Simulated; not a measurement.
## LaLuN2 (built on the sites of a database entry of LaN): following an unstable mode

Wanted: the energy along a soft mode of LaLuN2 (built on the sites of a database entry of LaN) and the structure at the end.

Main program and level: unnamed code; DFT PBEsol, scalar-relativistic, plane waves, PAW.

The structure was built from a prototype and need not be the compound's stable phase.

## (1) The structure

It takes space group P4mm (No. 99, tetragonal). Conventional cell: a = 4.271 Å, b = 4.271 Å, c = 3.544 Å, α = 90.00°, β = 90.00°, γ = 90.00°. Nearest to Lu lie 4 N at 2.23 Å. Nearest to La lie 4 N at 2.41 Å. Nearest to N lie 2 Lu at 2.23 Å and 2 La at 2.41 Å. Farther neighbours and most contacts between anions are not listed.

As a file:

```cif
data_structure
_symmetry_space_group_name_H-M 'P 1'
_symmetry_Int_Tables_number 1
_cell_length_a 4.2712
_cell_length_b 4.2712
_cell_length_c 3.5439
_cell_angle_alpha 90.000
_cell_angle_beta 90.000
_cell_angle_gamma 90.000
_cell_volume 64.65
loop_
_atom_site_label
_atom_site_type_symbol
_atom_site_fract_x
_atom_site_fract_y
_atom_site_fract_z
_atom_site_occupancy
Lu1 Lu 0.50000 0.00000 0.21840 1
La2 La 0.00000 0.50000 0.71533 1
N3 N 0.50000 0.50000 0.03314 1
N4 N 0.00000 0.00000 0.03314 1
```

## (2) Response at finite wavevector

The cell comes from relaxations at this level that are not shown. Stability and thermal properties need the whole zone. Linear response on a 2×2×2 q mesh gives force constants as far as a supercell of that size would, and the tensors from the zone-centre run are typed in so that the long-range dipole term is interpolated apart.

input.yaml reads:

```yaml
crystal:
  lattice:
    - [4.2711669092, 0.0, 0.0]
    - [0.0, 4.2711669092, 0.0]
    - [0.0, 0.0, 3.5439062354]
  atoms:
    - { symbol: Lu, position: [0.5, 0.0, 0.2184019494] }
    - { symbol: La, position: [0.0, 0.5, 0.715326591] }
    - { symbol: "N", position: [0.5, 0.5, 0.0331357298] }
    - { symbol: "N", position: [0.0, 0.0, 0.0331357298] }
kpoints:
  mp_grid: { grid: [8, 8, 8] }
hamiltonian:
  xc: pbesol
scf:
  occupations: { method: fixed }
output:
  eigenvalues: true
phonons:
  method: dfpt
  qmesh: [2, 2, 2]
  temperatures: { t_max: 1000, t_step: 50 }
  qpath:
    path:
      - [[0.0, 0.0, 0.0], [0.0, 0.5, 0.0], [0.5, 0.5, 0.0], [0.0, 0.0, 0.0], [0.0, 0.0, 0.5], [0.0, 0.5, 0.5], [0.5, 0.5, 0.5], [0.0, 0.0, 0.5]]
      - [[0.0, 0.5, 0.0], [0.0, 0.5, 0.5]]
      - [[0.5, 0.5, 0.0], [0.5, 0.5, 0.5]]
    npoints: 10
  non_analytic_term:
    high_frequency_dielectric_tensor: [[14.0193, 0.0, 0.0], [0.0, 14.0193, 0.0], [0.0, 0.0, 8.0407]]
    born_effective_charges:
      - { species: Lu, tensor: [[5.029, 0.0, 0.0], [0.0, 5.029, 0.0], [0.0, 0.0, 1.6252]] }
      - { species: La, tensor: [[4.2884, 0.0, 0.0], [0.0, 4.2884, 0.0], [0.0, 0.0, 2.9649]] }
      - { species: "N", tensor: [[-4.613, 0.0, 0.0], [0.0, -4.7044, 0.0], [0.0, 0.0, -2.295]] }
      - { species: "N", tensor: [[-4.7044, 0.0, 0.0], [0.0, -4.613, 0.0], [0.0, 0.0, -2.295]] }
    source: "zone-centre run at this cell"
```

Command:

```sh
> dft run input.yaml --threads 8 --pin off --max-ram 14336MiB --backend cpu --events-out ev --progress --plain --runs-dir out
```

Numbers of over 12 decimals in the logs are rounded to 6 here.

What it wrote:

```text
Warning: phonons: the dynamical matrix that this run interpolates holds no multipole term above the dipole-dipole one, and a site of this crystal is no centre of inversion, so its interpolated transverse optical and acoustic branches and sound speeds can stay off near Gamma, and the density of states and the thermodynamics with them. What a run solves at a wave vector of phonons.qpoints, Gamma apart, where the deck admits one, is free of this, and under fd what a larger phonons.supercell samples
Engine: dft, x86_64-unknown-linux-gnu
Pseudopotentials: kind: paw
Pseudopotential: Lu, paw, valence charge 25, recommended cutoff 420 eV (normal), Lu.paw
Pseudopotential: La, paw, valence charge 11, recommended cutoff 420 eV (normal), La.paw
Pseudopotential: N, paw, valence charge 5, recommended cutoff 420 eV (normal), N.paw
Functional definition: PBEsol
  exchange = pbesol_x
  correlation = pbesol_c
Crystal: 4 atoms, lattice volume = 64.651 Å³
Basis set: ecut = 420 eV, 1259 PW (Γ), exchange–correlation on 60×60×48 points (8 copies of the dense FFT grid, shifted against one another)
Bands: 28, of which v1, the nominal top of the filled ones, is band 23 counted from 1 (22 counted from 0)
Symmetry: 8 space group operations
k-points: 75 of 512 (time reversal used)
Non-local potential: Lu, projectors of the file, l = 0: 3, l = 1: 2, l = 2: 2, l = 3: 3
Non-local potential: La, projectors of the file, l = 0: 3, l = 1: 2, l = 2: 2, l = 3: 3
Non-local potential: N, projectors of the file, l = 0: 2, l = 1: 2, l = 2: 1
PAW form: soft (Blöchl's): semilocal exchange-correlation on the pseudo side does not see the compensation charge
PAW frozen core: Lu, regenerated for the run's functional, and the local potential with it (the file was generated under x = pbe(κ = 0.804, μ = 0.219515), c = pbe(β = 0.066725))
PAW frozen core: La, regenerated for the run's functional, and the local potential with it (the file was generated under x = pbe(κ = 0.804, μ = 0.219515), c = pbe(β = 0.066725))
PAW frozen core: N, regenerated for the run's functional, and the local potential with it (the file was generated under x = pbe(κ = 0.804, μ = 0.219515), c = pbe(β = 0.066725))
PAW one-centre angular grid: Lu, 590 points (default); XC on 64 Gauss nodes
PAW one-centre angular grid: La, 590 points (default); XC on 64 Gauss nodes
PAW one-centre angular grid: N, 110 points (default); XC on 64 Gauss nodes
Initial density: superposition of atomic densities (neutral atoms: chi_scale 0, normalization atom), corrected by the library's trained network
Initial wavefunctions: pseudopotential atomic-orbital guess
Functional: x = pbesol(κ = 0.804, μ = 0.123457), c = pbesol(β = 0.046)
SCF iter   1: F=—  HF=-21534.873857 eV  |F-HF|=—  |Δ(HF+E_count)|=         —  Δρ=1.24e-2  dr2=1.02e-1  ethr=1.77e-3  ⟨swp⟩=5.4  Hψ=9000  notcnv=0  defer=143
preconditioner: auto → Resta (q_TF=auto, 2.578 Å⁻¹)  ε∞=7.5  [insulator: Δε(μ)=0.486 eV  Ē_g=11.720 eV  n_scr=18 (ndim 8)  ℏωp=29.9 eV  f_vac=0.000  ε∞_Penn≈7.5]
SCF iter   2: F=—  HF=-21534.851392 eV  |F-HF|=—  |Δ(HF+E_count)|=   2.25e-2  Δρ=3.92e-3  dr2=8.63e-3  ethr=2.21e-4  ⟨swp⟩=3.3  Hψ=4743  notcnv=0  defer=221
SCF iter   3: F=—  HF=-21534.850439 eV  |F-HF|=—  |Δ(HF+E_count)|=   9.52e-4  Δρ=2.21e-3  dr2=2.71e-3  ethr=1.88e-5  ⟨swp⟩=2.6  Hψ=2867  notcnv=0  defer=222
SCF iter   4: F=—  HF=-21534.850311 eV  |F-HF|=—  |Δ(HF+E_count)|=   1.28e-4  Δρ=6.88e-4  dr2=2.76e-4  ethr=5.90e-6  ⟨swp⟩=3.8  Hψ=3988  notcnv=0  defer=223
SCF iter   5: F=—  HF=-21534.850166 eV  |F-HF|=—  |Δ(HF+E_count)|=   1.45e-4  Δρ=3.29e-4  dr2=5.56e-5  ethr=6.01e-7  ⟨swp⟩=3.0  Hψ=5058  notcnv=0  defer=223
SCF iter   6: F=—  HF=-21534.850148 eV  |F-HF|=—  |Δ(HF+E_count)|=   1.85e-5  Δρ=1.19e-4  dr2=1.03e-5  ethr=1.21e-7  ⟨swp⟩=2.3  Hψ=4020  notcnv=0  defer=196
SCF iter   7: F=—  HF=-21534.850147 eV  |F-HF|=—  |Δ(HF+E_count)|=   4.60e-7  Δρ=2.74e-5  dr2=4.71e-7  ethr=2.23e-8  ⟨swp⟩=2.4  Hψ=3606  notcnv=0  defer=113
SCF iter   8: F=—  HF=-21534.850147 eV  |F-HF|=—  |Δ(HF+E_count)|=   4.72e-7  Δρ=8.27e-6  dr2=4.05e-8  ethr=1.02e-9  ⟨swp⟩=2.1  Hψ=3677  notcnv=0  defer=81
SCF iter   9: F=—  HF=-21534.850147 eV  |F-HF|=—  |Δ(HF+E_count)|=   6.37e-9  Δρ=1.50e-6  dr2=1.07e-9  ethr=8.81e-11  ⟨swp⟩=2.6  Hψ=4641  notcnv=0  defer=81
SCF iter  10: F=—  HF=-21534.850147 eV  |F-HF|=—  |Δ(HF+E_count)|=  4.37e-11  Δρ=3.68e-7  dr2=5.56e-11  ethr=2.32e-12  ⟨swp⟩=2.6  Hψ=3988  notcnv=0  defer=81
SCF iter  11: F=-21534.850147 eV  HF=-21534.850147 eV  |F-HF|=7.28e-12  |Δ(HF+E_count)|=  7.28e-12  Δρ=1.48e-7  dr2=8.97e-12  ethr=1.00e-12  ⟨swp⟩=16.8  Hψ=18008  notcnv=0
SCF 1 converged in 11 iterations: F = -21534.850147 eV  dr2 = 8.97e-12
  greatest PAW one-centre occupation: 0.998 electrons in one spin orbital (limit 2), on the Lu atom at site 0 (counted from 0), in its partial waves of l = 0
NSCF: frozen V_eff on 75 k-points
NSCF: frozen V_eff on 125 k-points
DFPT response loops at q = (0, 0, 0) (fractional): preconditioner auto → Resta (q_TF=auto, 2.578 Å⁻¹)  ε∞=10.3 (no band partly filled); β = 1.00, the filter's whole step (`scf.mixing.beta` (0.50) is not read by the response loops at its default; to damp them type it under 1.00, their step now; it binds the ground state too); Broyden in place of MSR1
NSCF: frozen V_eff on 250 k-points
DFPT response loops at q = (0, 0, -0.5) (fractional): mixed as the last ones told, above
NSCF: frozen V_eff on 250 k-points
DFPT response loops at q = (0, -0.5, 0) (fractional): mixed as the last ones told, above
NSCF: frozen V_eff on 250 k-points
DFPT response loops at q = (0, -0.5, -0.5) (fractional): mixed as the last ones told, above
NSCF: frozen V_eff on 250 k-points
DFPT response loops at q = (-0.5, -0.5, 0) (fractional): mixed as the last ones told, above
NSCF: frozen V_eff on 250 k-points
DFPT response loops at q = (-0.5, -0.5, -0.5) (fractional): mixed as the last ones told, above
SCF converged after 11 iterations
Free energy (F): -21534.850147 eV
Harris-Foulkes:  -21534.850147 eV  (|F-HF|=7.28e-12)
Internal energy: -21534.850147 eV  (E = F + TS)
E sigma→0 (E₀):  -21534.850147 eV
Fermi energy:    13.669528 eV
--- Per-component energies (eV) ---
  E_band       = 91.730294
  E_kinetic    = 876.174450
  E_local      = -7768.095885  (includes V_loc(G=0)·N_el)
  E_nonlocal   = 770.902599
  E_hartree    = 3264.197953
  E_xc         = -477.343892
  E_vxc        = -561.358474  (∫ρ·V_xc dr)
  E_paw        = -12828.979486  (= ΣΔE_a)
  E_vpaw       = 245.711501  (= ΣTr[D̂ρ^β])
  E_aug_tail   = 0.000200  (compensation charges beyond the density's cutoff)
  E_ewald      = -5373.123960
  E_core_change = 1.417875  (= ΣΔE_core)
  E_smearing   = -0.000000  (= −TS)
  E_closure    = -0.000000  (closes the sum)
  Σ components = -21534.850147   (vs F -21534.850147, Δ=0.00e0)
--- Band table (eV; the first three rows and the last of 75) ---
  k-point 0: bands = [... 19 lower, 11.9860, 12.5523, 13.5394, 13.5394, 14.2300, 15.4067, 16.8628, 17.1509, ... 1 higher]
  k-point 1: bands = [... 19 lower, 11.8398, 12.1824, 13.3676, 13.3676, 14.5221, 15.5295, 17.0587, 17.3676, ... 1 higher]
  k-point 2: bands = [... 19 lower, 11.4834, 11.4834, 13.0345, 13.0345, 15.4685, 15.8658, 17.6067, 17.6667, ... 1 higher]
  k-point 74: bands = [... 19 lower, 11.9674, 12.0329, 12.0501, 12.7120, 14.6923, 17.1191, 17.1191, 17.5205, ... 1 higher]
--- Phonons (Γ-DFPT): 7 representative perturbations + reference (Σ response iterations 24) ---
  ASR residual: 5.475e-5 → 0.000e0 eV/Å²; symmetrization residual: 1.010e-6 eV/Å²
  ASR residual per site (eV/Å²): 5.48e-5 2.76e-5 2.59e-5 2.59e-5
  Γ frequencies (cm⁻¹): 0.00 0.00 0.00 146.07 159.76 159.76 195.18 322.06 322.06 346.92 494.83 494.83
--- Phonons (arbitrary-q DFPT): 6 irreducible q on the 2×2×2 mesh ---
  q = [0.0000, 0.0000, 0.0000] (star 1, of the zone-centre solve; hermiticity 1.95e-7, symmetrization 1.93e-12): -0.00 -0.00 0.00 146.07 159.76 159.76 195.18 322.06 322.06 346.92 494.83 494.83
  q = [0.0000, 0.0000, -0.5000] (star 1, 7 solved perturbations in 775 linear systems a pass and spin channel, the states on 125 of 512 k-point pairs; hermiticity 4.69e-4, symmetrization 4.25e-5): 57.68 57.68 97.19 123.69 123.69 187.26 318.70 347.47 347.47 477.88 495.98 495.98
  q = [0.0000, -0.5000, 0.0000] (star 2, 12 solved perturbations on 125 of 512 k-point pairs; hermiticity 1.33e-7, symmetrization 1.25e-13): 24.42 39.80 116.27 128.14 151.01 154.64 243.89 280.35 397.75 450.14 526.73 587.24
  q = [0.0000, -0.5000, -0.5000] (star 2, 12 solved perturbations on 125 of 512 k-point pairs; hermiticity 3.24e-4, symmetrization 2.92e-5): 84.41 93.10 106.48 112.62 174.65 186.96 340.96 371.00 418.02 445.55 469.13 569.69
  q = [-0.5000, -0.5000, 0.0000] (star 1, 7 solved perturbations in 775 linear systems a pass and spin channel, the states on 125 of 512 k-point pairs; hermiticity 1.82e-7, symmetrization 4.47e-12): -81.83 -81.83 105.02 118.45 195.41 195.41 233.04 233.04 341.62 415.93 585.65 627.93
  q = [-0.5000, -0.5000, -0.5000] (star 1, 7 solved perturbations in 775 linear systems a pass and spin channel, the states on 125 of 512 k-point pairs; hermiticity 2.62e-4, symmetrization 2.58e-5): 127.53 127.53 148.47 162.88 162.88 180.76 277.90 277.90 318.21 408.08 536.03 628.24
  sum rule: each row above includes the acoustic sum rule's correction from the zone centre's row sums; it moved no ω² by more than (0.71 cm⁻¹)²
  mesh force constants: q→R imaginary residual 0.00e0; ASR residual 5.475e-5 → 0.000e0 eV/Å²; symmetrization residual 1.066e-14 eV/Å²
  interpolated dispersion: 94 rows × 12 modes
  density of states and harmonic sums: on the 16×16×18 q-mesh, interpolated from the force constants of a 2×2×2 supercell (with the dipole–dipole term of supplied tensors)
  largest difference from the sums on the solved wave vectors: F 4.84e-2 eV, S 7.15e-5 and C_V 2.25e-5 eV/K
  zero-point energy: 0.197576 eV/cell   skipped modes (ω ≤ 0): 179, of them read as no rigid motion or as one in doubt: 176 (3.598e-1 modes/cell left out, lowest -81.83 cm⁻¹)   left out of the sums: 3.00e-2 of the cell's modes: C_V's classical limit lies that fraction below 3 k_B per atom; for a crystal, a wire or a layer, F and S can be off by more, and a phonons.interpolated_qmesh denser along its periods is the remedy for the sampling
```

Run time: 2.6 min. Hardware: 8 threads of Intel Xeon Platinum 8259CL at 2.50GHz (Skylake/Cascade Lake), shared host; peak memory 1.2 GiB.

In the SCF lines HF is the Harris–Foulkes energy and dr2 the Hartree energy of the density residual, in eV; the loop may stop once dr2 is under the threshold and the program's other checks hold. Hψ counts applications of the Hamiltonian.

Numbers from this step:

| Item | Value |
| --- | --- |
| gap on the k-mesh | 0.5605 eV |
| volume per atom | 16.16 Å³ |
| sum-rule residual before enforcement | 5.48e-5 eV/Å² |
| lowest frequency on the path | -81.83 cm⁻¹ |
| point group | 4mm |
| highest frequency on the path or at a solved wavevector | 628.2 cm⁻¹ |
| highest optical mode at the zone centre (no LO-TO term) | 494.8 cm⁻¹ |
| lowest optical zone-centre mode | 146.1 cm⁻¹ |
| lowest mode on the q mesh (acoustic modes at Γ apart) | -81.83 cm⁻¹ |

Frequencies (cm⁻¹) solved at each irreducible wavevector; negative means imaginary. Frequencies by wavevector, by row:

```
q in reciprocal lattice units  star  mode 1  mode 2  mode 3  mode 4  mode 10  mode 11  mode 12
                        0 0 0     1       0       0       0   146.1    346.9    494.8    494.8
                     0 0 -0.5     1    57.7    57.7    97.2   123.7    477.9      496      496
                     0 -0.5 0     2    24.4    39.8   116.3   128.1    450.1    526.7    587.2
                  0 -0.5 -0.5     2    84.4    93.1   106.5   112.6    445.6    469.1    569.7
                  -0.5 -0.5 0     1   -81.8   -81.8     105   118.5    415.9    585.6    627.9
               -0.5 -0.5 -0.5     1   127.5   127.5   148.5   162.9    408.1      536    628.2
```

Interpolated from a 2×2×2 q mesh, rough between the solved points, with the LO-TO term (at Γ the limit along the path; where Γ stands inside the path, tables give the limit on arrival). The phonon branches at the labelled points (cm⁻¹):

```
    point  branch 1  branch 2  branch 3  branch 4  branch 9  branch 10  branch 11  branch 12
        Γ         0         0         0       146       347        479        495        550
  halfway       -16        56        73       143       353        479        504        569
        X        24        40       116       128       398        450        527        587
  halfway       -62       -59       106       118       364        433        561        608
        M       -82       -82       105       118       342        416        586        628
  halfway       -64       -34       116       128       350        458        537        591
        Γ         0         0         0       146       347        479        495        550
  halfway        33        33        70       144       335        462        495        495
        Z        58        58        97       124       348        478        496        496
  halfway        83        83        89       121       423        435        480        529
        R        84        93       106       113       418        446        469        570
  halfway       106       112       127       134       360        428        514        600
        A       128       128       148       163       318        408        536        628
  halfway        91       101       107       143       389        453        486        565
        Z        58        58        97       124       348        478        496        496
jump to X        24        40       116       128       398        450        527        587
  halfway        65        80       112       120       408        448        498        578
        R        84        93       106       113       418        446        469        570
jump to M       -82       -82       105       118       342        416        586        628
  halfway        73        73       128       152       330        412        561        628
        A       128       128       148       163       318        408        536        628
```

Symmetry leaves 6 wavevectors to solve. The lowest mode among them, the acoustic zeros apart, lies at q = (-0.5, -0.5, 0) and is imaginary, 81.8i cm⁻¹, so the energy falls along it.

## (3) The mode frozen in, largest atomic shift 0 Å

The mode followed lies at q = (-0.5, -0.5, 0) with frequency 81.8i cm⁻¹ and is 2-fold degenerate, the softest among the wavevectors solved. At small amplitude the distorted cell has space group no. 28 by a symmetry search on the positions. The undistorted cell that holds it gives the zero of energy on the same k mesh.

System of this step: LaLuN2 (built on the sites of a database entry of LaN). Symmetry: P4mm, No. 99, tetragonal system. The conventional cell has a = 4.271 Å, b = 4.271 Å, c = 3.544 Å, α = 90.00°, β = 90.00°, γ = 90.00°. Nearest to Lu lie 4 N at 2.23 Å. Nearest to La lie 4 N at 2.41 Å. N has 2 Lu at 2.23 Å and 2 La at 2.41 Å nearest. Farther neighbours and most contacts between anions are not listed.

input.yaml reads:

```yaml
crystal:
  lattice:
    - [0.0, 0.0, -3.5439062354]
    - [-4.2711669092, -4.2711669092, 0.0]
    - [-4.2711669092, 4.2711669092, 0.0]
  atoms:
    - { symbol: Lu, position: [0.7815980506, 0.25, 0.25] }
    - { symbol: Lu, position: [0.7815980506, 0.75, 0.75] }
    - { symbol: La, position: [0.284673409, 0.75, 0.25] }
    - { symbol: La, position: [0.284673409, 0.25, 0.75] }
    - { symbol: "N", position: [0.9668642702, 0.0, 0.5] }
    - { symbol: "N", position: [0.9668642702, 0.5, 0.0] }
    - { symbol: "N", position: [0.9668642702, 0.0, 0.0] }
    - { symbol: "N", position: [0.9668642702, 0.5, 0.5] }
kpoints:
  mp_grid: { grid: [8, 6, 6] }
hamiltonian:
  xc: pbesol
scf:
  occupations: { method: gaussian, width: 0.02 }
output:
  forces: true
  stress: true
  eigenvalues: true
```

What it wrote:

```text
[...]
Crystal: 8 atoms, lattice volume = 129.302 Å³
Basis set: ecut = 420 eV, 2551 PW (Γ), exchange–correlation on 48×90×90 points (8 copies of the dense FFT grid, shifted against one another)
Bands: 56, of which v1, the nominal top of the filled ones, is band 46 counted from 1 (45 counted from 0)
Symmetry: 16 space group operations
[...]
k-points: 50 of 288 (time reversal used)
[...]
k-point 0: bands = [... 42 lower, 12.7426, 12.7426, 13.5397, 13.5397, 14.2300, 14.4856, 15.4068, 16.3042, ... 5 higher]
  k-point 1: bands = [... 42 lower, 12.5814, 12.9002, 12.9250, 13.6189, 14.5842, 14.6083, 15.7483, 16.0430, ... 5 higher]
  k-point 2: bands = [... 42 lower, 12.3018, 12.3172, 13.2639, 13.6868, 14.8421, 14.8634, 15.9432, 16.3295, ... 5 higher]
  k-point 49: bands = [... 42 lower, 11.8624, 11.8624, 12.7026, 12.7026, 16.5136, 16.5136, 16.6737, 16.6737, ... 5 higher]
[key lines of the parts left out:]
SCF converged after 9 iterations
Free energy (F): -43069.699911 eV
Fermi energy:    13.958874 eV
P = ⅓ Tr σ = -0.0060 GPa (-0.060 kbar)
```

The job ended after 6.9 s (8 threads; peak memory 0.82 GiB; 51 s of CPU time).

This step gave:

```
pressure                         : -0.006020 GPa
gap on the k-mesh                : 0.5432 eV
energy from the undistorted cell : 0 meV/atom
```

At this level the gap is 0.54 eV on the k-mesh of the self-consistent run, which can miss the band edges.

[end of part 1 of 2]

[Logs are printed without paths, hosts, clocks, repeated set-up lines and the standing remarks that a program may print on its own settings, such as how far it seeks lower states.]

[Hosts, paths, dates, database ids (printed as entryN), source tags and the programs' standing remarks are cut or masked in the printed files.]
